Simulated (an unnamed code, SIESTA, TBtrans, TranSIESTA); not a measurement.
# two Ca(111) faces with their outer planes 4.4 Å apart: electron transport, part 3 of 4

Which level of theory is enough for the transmission of two Ca(111) faces with their outer planes 4.4 Å apart? The current runs along the third cell vector; the first and last atoms are layers of the leads.

SIESTA 5.4.2, TranSIESTA 5.4.2, TBtrans 5.4.2 and the unnamed code; PBE, numerical atomic orbitals (DZP), PseudoDojo norm-conserving files converted to PSML; other levels are named step by step (the session's first sound run).

So far, conductance (G₀): step 4 (T(E) at 0 V, case PBE, DZP) 0.731. Also open channels of the lead: step 4 1.20.

### Step 6. The junction at zero bias

This step: PBE, numerical atomic orbitals (SZ), PseudoDojo norm-conserving files converted to PSML; open system by non-equilibrium Green functions (TranSIESTA 5.4.2).

Changed here: basis SZ. A smaller basis is cheaper as a rule and a larger one more complete; the conductance shows what that is worth. The electrode was run again at this level first.

File DEV.fdf:

```
SystemLabel DEV
NumberOfAtoms 12
NumberOfSpecies 1
%block ChemicalSpeciesLabel
  1 20 Ca
%endblock ChemicalSpeciesLabel
LatticeConstant 1.0 Ang
%block LatticeVectors
  3.903229 0.000000 0.000000
  1.951615 3.380296 0.000000
  0.000000 0.000000 39.456708
%endblock LatticeVectors
AtomicCoordinatesFormat Ang
%block AtomicCoordinatesAndAtomicSpecies
  0.000000 0.000000 1.593487 1
  1.951615 1.126765 4.780460 1
  3.903229 2.253531 7.967434 1
  0.000000 0.000000 11.154407 1
  1.951615 1.126765 14.341381 1
  3.903229 2.253531 17.528354 1
  0.000000 0.000000 21.928354 1
  1.951615 1.126765 25.115328 1
  3.903229 2.253531 28.302301 1
  0.000000 0.000000 31.489275 1
  1.951615 1.126765 34.676248 1
  3.903229 2.253531 37.863222 1
%endblock AtomicCoordinatesAndAtomicSpecies
XC.Functional GGA
XC.Authors PBE
PAO.BasisSize SZ
PAO.EnergyShift 0.01 Ry
PAO.SplitNorm 0.15
Mesh.Cutoff 300 Ry
ElectronicTemperature 300 K
Spin non-polarized
MaxSCFIterations 200
SCF.MustConverge true
SCF.DM.Tolerance 0.002
SCF.H.Tolerance 0.03 eV
TS.SCF.DM.Tolerance 0.0001
TS.SCF.H.Tolerance 2.205e-04 Ry
SCF.Mixer.Method Pulay
SCF.Mixer.Weight 0.05
SCF.Mixer.History 10
WriteMullikenPop 1
%block kgrid.MonkhorstPack
  8 0 0 0.0
  0 8 0 0.0
  0 0 2 0.0
%endblock kgrid.MonkhorstPack
%block TS.Elecs
  Left
  Right
%endblock TS.Elecs
%block TS.Elec.Left
  HS ELEC.TSHS
  DM-init bulk
  chemical-potential Left
  semi-inf-direction -A3
  electrode-position 1
  bulk true
  Eta 0.0001 eV
  Out-of-core true
  tbt.Out-of-core false
%endblock TS.Elec.Left
%block TS.Elec.Right
  HS ELEC.TSHS
  DM-init bulk
  chemical-potential Right
  semi-inf-direction +A3
  electrode-position end -1
  bulk true
  Eta 0.0001 eV
  Out-of-core true
  tbt.Out-of-core false
%endblock TS.Elec.Right
%block TS.ChemPots
  Left
  Right
%endblock TS.ChemPots
%block TS.ChemPot.Left
  mu V/2
  contour.eq
    begin
      C-Left
      T-Left
    end
%endblock TS.ChemPot.Left
%block TS.Contour.C-Left
  part circle
  from -70.0 eV + V/2 to -10 kT + V/2
  points 40
  method g-legendre
%endblock TS.Contour.C-Left
%block TS.Contour.T-Left
  part tail
  from prev to inf
  points 10
  method g-fermi
%endblock TS.Contour.T-Left
%block TS.ChemPot.Right
  mu -V/2
  contour.eq
    begin
      C-Right
      T-Right
    end
%endblock TS.ChemPot.Right
%block TS.Contour.C-Right
  part circle
  from -70.0 eV - V/2 to -10 kT - V/2
  points 40
  method g-legendre
%endblock TS.Contour.C-Right
%block TS.Contour.T-Right
  part tail
  from prev to inf
  points 10
  method g-fermi
%endblock TS.Contour.T-Right
TS.Elecs.Neglect.Principal true
TS.Contours.Eq.Pole 2.5 eV
%block TS.Contours.nEq
  neq
%endblock TS.Contours.nEq
%block TS.Contour.nEq.neq
  part line
  from -|V|/2 - 5 kT to |V|/2 + 5 kT
  delta 0.02 eV
  method mid-rule
%endblock TS.Contour.nEq.neq
Diag.ParallelOverK true
SaveElectrostaticPotential true
DM.UseSaveDM true
SolutionMethod transiesta
TS.Voltage 0 eV
TS.SCF.dQ.Converge false
TS.Contours.nEq.Eta 0.005 eV
```

The run is started by

```bash
> OMP_NUM_THREADS=1 mpirun -n 4 siesta DEV.fdf > sz.scf0.out
```

The program printed:

```text
[...]
initatomlists: Number of atoms, orbitals, and projectors:     12    60   216
siesta: k-grid: Number of k-points = 77
ts: Voltage                                         =    0.0000 Volts
Attempting to read DM, EDM from TSDE file... Failed...
Attempting to read DM from file... Failed...
InitMesh: MESH = 36 x 36 x 432 = 559872
[...]
iscf     Eharris(eV)        E_KS(eV)     FreeEng(eV)     dDmax    Ef(eV) dHmax(eV)
[...]
ts-scf:   14   -15371.268899   -15371.270634   -15371.270634  0.000517  0.992296  0.095719
ts-q:    60.523    30.534    -0.531    30.534    -0.531 -0.507E-02
ts-scf:   15   -15371.273329   -15371.271890   -15371.271890  0.000432  0.992296  0.060721
ts-q:    60.522    30.534    -0.531    30.534    -0.531 -0.616E-02
ts-scf:   16   -15371.277111   -15371.274334   -15371.274334  0.000867  0.992296  0.005926
ts-q:    60.522    30.534    -0.531    30.534    -0.531 -0.606E-02
ts-scf:   17   -15371.273867   -15371.274116   -15371.274116  0.000079  0.992296  0.000043
[...]
SCF Convergence by DM+H criterion
max |DM_out - DM_in|         :     0.0000786169
max |H_out - H_in|      (eV) :     0.0000432239
     Q(TS) - Q(dev)          :    -0.0060639338
SCF cycle converged after 17 iterations
Total charge                  [Q]  :    119.99394
Excess charge                [dQ]  : -6.06393E-03
siesta:         Total =  -12597.051132
siesta:         Fermi =       0.992296
Job completed
```

The run finished with changed settings (basis = "SZ"); it serves as a test.

At this level the lead has no channel at the Fermi level, though it is a metal at the first level: this basis is too small to describe it, and what T shows is the broadening's floor.

The two runs compared:

```
                            quantity  this run  sound run  difference
                            orbitals        60        108         -48
excess charge of the open region (e)  -0.00606    0.00247    -0.00853
```

### Step 7. T(E) at 0 V

This step: PBE, numerical atomic orbitals (SZ), PseudoDojo norm-conserving files converted to PSML; open system by non-equilibrium Green functions (TBtrans 5.4.2).

File TBT.fdf:

```
TS.Voltage 0 eV
%block TBT.k
  14 0 0 0.0
  0 14 0 0.0
  0 0 1 0.0
%endblock TBT.k
%block TBT.Contour.line
  from -1.02 eV to 1.02 eV
  delta 0.04 eV
  method mid-rule
%endblock TBT.Contour.line
TBT.T.Bulk true
TBT.DOS.Gf true
TBT.T.Eig 0
TBT.Elecs.Eta 0.0001 eV
%include DEV.fdf
```

The run is started by

```bash
> OMP_NUM_THREADS=1 mpirun -n 4 tbtrans TBT.fdf > sz.tbt0.out
```

The program printed:

```text
[set-up: chosen lines alone; mixer, timer, moment and ruler lines and repeats of a warning are left out throughout]
                           *  WELCOME TO TBtrans  *
reinit: Reading from file TBT.fdf
reinit: System Label: DEV
tbt: Number of transport k-points = 100
tbt: Electronic temperature (reference)             =  300.0000 K
tbt: No applied bias
tbt:           >> Electrodes <<
tbt: >> Left
tbt:   Chemical shift                               =    0.000000 eV
tbt:   Electronic temperature                       =  300.000000 K
tbt:   Electrode self-energy imaginary Eta          =  0.1000E-03 eV
tbt: >> Right
tbt:   Chemical shift                               =    0.000000 eV
tbt:   Electronic temperature                       =  300.000000 K
tbt:   Electrode self-energy imaginary Eta          =  0.1000E-03 eV
ts:              >> TBtrans contour <<
 Left principal cell is perfect!
 Right principal cell is perfect!
Region (6): [A]-device
  [ 4 -- 9 ]
  [ 1 -- 3 ]
  [ 4 -- 5 ]
  [ 10 -- 12 ]
  [ 8 -- 9 ]
Region (4): [TRI] device region
tbt: Estimated file size of DEV.TBT.nc: 1.232 MB
[...]
Currents (ensure entire Fermi function window):
Left -> Right, V [V] / I [A]:  0.00000     V /  0.00000     A
Left -> Right, V [V] / P [W]:  0.00000     V /  0.00000     W
```

The run finished with changed settings (basis = "SZ"); it serves as a test.

At this level the lead has no channel at the Fermi level, though it is a metal at the first level: this basis is too small to describe it, and what T shows is the broadening's floor.

### Step 8. The junction at zero bias, case energy shift 0.02 Ry

This step: PBE, numerical atomic orbitals (DZP), PseudoDojo norm-conserving files converted to PSML; open system by non-equilibrium Green functions (TranSIESTA 5.4.2).

Changed here: energy shift 0.02 Ry. The energy shift sets how far the orbitals reach: a smaller one gives longer tails, which matter for tunnelling. The electrode was run again at this level first.

Edit DEV.fdf of step 6 so:

```diff
@@ -29,4 +29,4 @@
 XC.Authors PBE
-PAO.BasisSize SZ
-PAO.EnergyShift 0.01 Ry
+PAO.BasisSize DZP
+PAO.EnergyShift 0.02 Ry
 PAO.SplitNorm 0.15
```

The run is started by

```bash
> OMP_NUM_THREADS=1 mpirun -n 4 siesta DEV.fdf > short.scf0.out
```

The program printed:

```text
[...]
initatomlists: Number of atoms, orbitals, and projectors:     12   108   216
siesta: k-grid: Number of k-points = 77
ts: Voltage                                         =    0.0000 Volts
Attempting to read DM, EDM from TSDE file... Failed...
Attempting to read DM from file... Failed...
InitMesh: MESH = 36 x 36 x 432 = 559872
[...]
iscf     Eharris(eV)        E_KS(eV)     FreeEng(eV)     dDmax    Ef(eV) dHmax(eV)
[...]
ts-scf:   10   -15284.191065   -15284.192249   -15284.192249  0.000168 -2.986615  0.270697
[...]
ts-scf:   12   -15284.174993   -15284.176010   -15284.176010  0.000129 -2.986615  0.000190
ts-q:    59.697    29.692     0.306    29.692     0.306  0.674E-03
ts-scf:   13   -15284.175957   -15284.175981   -15284.175981  0.000010 -2.986615  0.000393
[...]
SCF Convergence by DM+H criterion
max |DM_out - DM_in|         :     0.0000099774
max |H_out - H_in|      (eV) :     0.0003928960
     Q(TS) - Q(dev)          :     0.0006739466
SCF cycle converged after 13 iterations
Total charge                  [Q]  :    120.00067
Excess charge                [dQ]  :  6.73947E-04
siesta:         Total =  -12617.732483
siesta:         Fermi =      -2.986615
Job completed
```

The open region is not held to a fixed charge; it ends 6.7e-4 electron over neutrality, which is small.

### Step 9. Transmission at zero bias, case energy shift 0.02 Ry

This step: PBE, numerical atomic orbitals (DZP), PseudoDojo norm-conserving files converted to PSML; open system by non-equilibrium Green functions (TBtrans 5.4.2).

TBT.fdf is that of step 7.

The run is started by

```bash
> OMP_NUM_THREADS=1 mpirun -n 4 tbtrans TBT.fdf > short.tbt0.out
```

The program printed:

```text
[set-up: chosen lines alone; mixer, timer, moment and ruler lines and repeats of a warning are left out throughout]
                           *  WELCOME TO TBtrans  *
reinit: Reading from file TBT.fdf
reinit: System Label: DEV
tbt: Number of transport k-points = 100
tbt: Electronic temperature (reference)             =  300.0000 K
tbt: No applied bias
tbt:           >> Electrodes <<
tbt: >> Left
tbt:   Chemical shift                               =    0.000000 eV
tbt:   Electronic temperature                       =  300.000000 K
[...]
tbt:   Chemical shift                               =    0.000000 eV
tbt:   Electronic temperature                       =  300.000000 K
tbt:   Electrode self-energy imaginary Eta          =  0.1000E-03 eV
ts:              >> TBtrans contour <<
 Left principal cell is perfect!
 Right principal cell is perfect!
Region (6): [A]-device
  [ 4 -- 9 ]
  [ 1 -- 3 ]
  [ 4 -- 5 ]
  [ 10 -- 12 ]
  [ 8 -- 9 ]
Region (4): [TRI] device region
tbt: Estimated file size of DEV.TBT.nc: 2.165 MB
[...]
Currents (ensure entire Fermi function window):
Left -> Right, V [V] / I [A]:  0.00000     V /  0.00000     A
Left -> Right, V [V] / P [W]:  0.00000     V /  0.00000     W
```

One spin. Table of transmission by energy, zero at the Fermi level:

energy (eV), transmission and a bar from the least value:
```
   -1.000      0.582 
   -0.960      0.596 #
   -0.880      0.632 ####
   -0.840      0.649 ######
   -0.800      0.625 ####
   -0.720      0.695 ##########
   -0.680      0.702 ###########
   -0.640      0.710 ############
   -0.600      0.718 ############
   -0.560      0.668 ########
   -0.520      0.677 #########
   -0.440      0.709 ###########
   -0.400      0.733 ##############
   -0.360      0.744 ###############
   -0.320      0.744 ###############
   -0.280      0.736 ##############
   -0.240      0.703 ###########
   -0.200      0.714 ############
   -0.120      0.736 ##############
   -0.080      0.714 ############
   -0.040      0.738 ##############
    0.000      0.758 ################
    0.040      0.791 ###################
    0.080      0.747 ###############
    0.120      0.757 ################
    0.200      0.702 ###########
    0.240      0.680 #########
    0.280      0.727 #############
    0.360      0.740 ##############
    0.400      0.743 ###############
    0.440      0.716 ############
    0.520      0.655 #######
    0.560      0.685 #########
    0.640      0.712 ############
    0.680      0.735 ##############
    0.720      0.756 ################
    0.800      0.814 #####################
    0.840      0.846 ########################
    0.880      0.844 ########################
    0.960      0.899 #############################
    1.000      0.914 ##############################
```

The conductance is 0.756 G0, 3.5 % over that of the case PBE, DZP. Per area that is a resistance of 0.00225 Ω µm², or 0.872 fΩ m² once the contact resistance of the lead's 1.233 channels (thermal mean) is taken off.

### Step 10. Self-consistent junction, 0 V, case functional LDA

This step: LDA, numerical atomic orbitals (DZP), PseudoDojo norm-conserving files converted to PSML; open system by non-equilibrium Green functions (TranSIESTA 5.4.2).

Changed here: functional LDA. The functional moves the levels of the channel against the Fermi level. The electrode was run again at this level first.

Edit DEV.fdf of step 8 so:

```diff
@@ -27,6 +27,6 @@
 %endblock AtomicCoordinatesAndAtomicSpecies
-XC.Functional GGA
-XC.Authors PBE
+XC.Functional LDA
+XC.Authors PW92
 PAO.BasisSize DZP
-PAO.EnergyShift 0.02 Ry
+PAO.EnergyShift 0.01 Ry
 PAO.SplitNorm 0.15
```

The run is started by

```bash
> OMP_NUM_THREADS=1 mpirun -n 4 siesta DEV.fdf > lda.scf0.out
```

The program printed:

```text
[...]
initatomlists: Number of atoms, orbitals, and projectors:     12   108   216
siesta: k-grid: Number of k-points = 77
ts: Voltage                                         =    0.0000 Volts
Attempting to read DM, EDM from TSDE file... Failed...
Attempting to read DM from file... Failed...
InitMesh: MESH = 36 x 36 x 432 = 559872
[...]
iscf     Eharris(eV)        E_KS(eV)     FreeEng(eV)     dDmax    Ef(eV) dHmax(eV)
[...]
ts-scf:   10   -15241.077090   -15241.022679   -15241.022679  0.001459 -3.550387  0.051032
[...]
ts-scf:   12   -15240.972948   -15240.988081   -15240.988081  0.000432 -3.550387  0.006747
ts-q:    59.781    29.778     0.222    29.778     0.222  0.255E-02
ts-scf:   13   -15240.991143   -15240.989587   -15240.989587  0.000069 -3.550387  0.000214
[...]
SCF Convergence by DM+H criterion
max |DM_out - DM_in|         :     0.0000686596
max |H_out - H_in|      (eV) :     0.0002138283
     Q(TS) - Q(dev)          :     0.0025495975
SCF cycle converged after 13 iterations
Total charge                  [Q]  :    120.00255
Excess charge                [dQ]  :  2.54960E-03
siesta:         Total =  -12611.620842
siesta:         Fermi =      -3.550387
Job completed
```

The open region is not held to a fixed charge; it ends 0.0026 electron over neutrality, which is small.

### Step 11. Transmission at zero bias, case functional LDA

This step: LDA, numerical atomic orbitals (DZP), PseudoDojo norm-conserving files converted to PSML; open system by non-equilibrium Green functions (TBtrans 5.4.2).

TBT.fdf is that of step 9.

The run is started by

```bash
> OMP_NUM_THREADS=1 mpirun -n 4 tbtrans TBT.fdf > lda.tbt0.out
```

The program printed:

```text
[set-up: chosen lines alone; mixer, timer, moment and ruler lines and repeats of a warning are left out throughout]
                           *  WELCOME TO TBtrans  *
reinit: Reading from file TBT.fdf
reinit: System Label: DEV
tbt: Number of transport k-points = 100
tbt: Electronic temperature (reference)             =  300.0000 K
tbt: No applied bias
tbt:           >> Electrodes <<
tbt: >> Left
tbt:   Chemical shift                               =    0.000000 eV
tbt:   Electronic temperature                       =  300.000000 K
[...]
tbt:   Chemical shift                               =    0.000000 eV
tbt:   Electronic temperature                       =  300.000000 K
tbt:   Electrode self-energy imaginary Eta          =  0.1000E-03 eV
ts:              >> TBtrans contour <<
 Left principal cell is perfect!
 Right principal cell is perfect!
Region (6): [A]-device
  [ 4 -- 9 ]
  [ 1 -- 3 ]
  [ 4 -- 5 ]
  [ 10 -- 12 ]
  [ 8 -- 9 ]
Region (4): [TRI] device region
tbt: Estimated file size of DEV.TBT.nc: 2.166 MB
[...]
Currents (ensure entire Fermi function window):
Left -> Right, V [V] / I [A]:  0.00000     V /  0.00000     A
Left -> Right, V [V] / P [W]:  0.00000     V /  0.00000     W
```

One spin. Table of transmission by energy, zero at the Fermi level:

energy (eV), transmission and a bar from the least value:
```
   -1.000      0.538 
   -0.960      0.548 #
   -0.880      0.569 ##
   -0.840      0.595 ####
   -0.800      0.576 ###
   -0.720      0.623 ######
   -0.680      0.664 #########
   -0.640      0.673 ##########
   -0.560      0.695 ############
   -0.520      0.645 ########
   -0.440      0.682 ###########
   -0.400      0.705 ############
   -0.360      0.717 #############
   -0.320      0.736 ###############
   -0.280      0.717 #############
   -0.240      0.723 ##############
   -0.200      0.695 ############
   -0.120      0.717 #############
   -0.080      0.724 ##############
   -0.040      0.723 ##############
    0.000      0.759 ################
    0.040      0.785 ##################
    0.080      0.797 ###################
    0.120      0.751 ################
    0.200      0.700 ############
    0.240      0.709 #############
    0.280      0.706 ############
    0.360      0.744 ###############
    0.400      0.752 ################
    0.440      0.741 ###############
    0.520      0.733 ##############
    0.560      0.704 ############
    0.640      0.735 ##############
    0.680      0.779 ##################
    0.720      0.801 ###################
    0.800      0.820 #####################
    0.840      0.859 ########################
    0.880      0.852 #######################
    0.960      0.919 ############################
    1.000      0.947 ##############################
```

The conductance is 0.756 G0, 3.4 % over that of the case PBE, DZP. Per area that is a resistance of 0.00225 Ω µm², or 0.880 fΩ m² once the contact resistance of the lead's 1.240 channels (thermal mean) is taken off.

### Step 12. Self-consistent junction, 0 V, case periodic cell

This step: PBE, numerical atomic orbitals (DZP), PseudoDojo norm-conserving files converted to PSML; periodic run of the junction (SIESTA 5.4.2).

Changed here: periodic cell. A periodic run needs no contour and no self-energies in its cycle; at zero bias it agrees with the open one where the leads screen well.

Edit DEV.fdf of step 10 so:

```diff
@@ -27,4 +27,4 @@
 %endblock AtomicCoordinatesAndAtomicSpecies
-XC.Functional LDA
-XC.Authors PW92
+XC.Functional GGA
+XC.Authors PBE
 PAO.BasisSize DZP
@@ -37,6 +37,4 @@
 SCF.MustConverge true
-SCF.DM.Tolerance 0.002
-SCF.H.Tolerance 0.03 eV
-TS.SCF.DM.Tolerance 0.0001
-TS.SCF.H.Tolerance 2.205e-04 Ry
+SCF.DM.Tolerance 0.0001
+SCF.H.Tolerance 0.001 eV
 SCF.Mixer.Method Pulay
@@ -134,5 +132,3 @@
 DM.UseSaveDM true
-SolutionMethod transiesta
-TS.Voltage 0 eV
-TS.SCF.dQ.Converge false
-TS.Contours.nEq.Eta 0.005 eV
+SolutionMethod diagon
+TS.HS.Save true
```

The run is started by

```bash
> OMP_NUM_THREADS=1 mpirun -n 4 siesta DEV.fdf > periodic.scf0.out
```

The program printed:

```text
[...]
initatomlists: Number of atoms, orbitals, and projectors:     12   108   216
siesta: k-grid: Number of k-points = 77
Attempting to read DM from file... Failed...
InitMesh: MESH = 36 x 36 x 432 = 559872
[...]
iscf     Eharris(eV)        E_KS(eV)     FreeEng(eV)     dDmax    Ef(eV) dHmax(eV)
[...]
scf:   14   -12624.966535   -12624.966533   -12624.982563  0.000462 -3.065850  0.006755
   scf:   15   -12624.966530   -12624.966532   -12624.982565  0.000223 -3.066268  0.002436
   scf:   16   -12624.966530   -12624.966531   -12624.982565  0.000116 -3.066472  0.001566
   scf:   17   -12624.966531   -12624.966531   -12624.982566  0.000041 -3.066507  0.000924
[...]
SCF Convergence by DM+H criterion
max |DM_out - DM_in|         :     0.0000407906
max |H_out - H_in|      (eV) :     0.0009240614
SCF cycle converged after 17 iterations
siesta:         Total =  -12624.966531
siesta:         Fermi =      -3.066507
Job completed
```

Counted from each run's Fermi level, the end layer's on-site energies lie 0.018 eV from those of the bulk electrode, a small step on average.

[end of part 3 of 4]

[Logs are printed without paths, hosts, clocks, repeated set-up lines and the standing remarks that a program may print on its own settings, such as how far it seeks lower states.]

[Hosts, paths, dates, database ids (printed as entryN), source tags and the programs' standing remarks are cut or masked in the printed files.]

[The hand estimate by Mott's formula is printed only where it lies within 25 % of the full integral.]
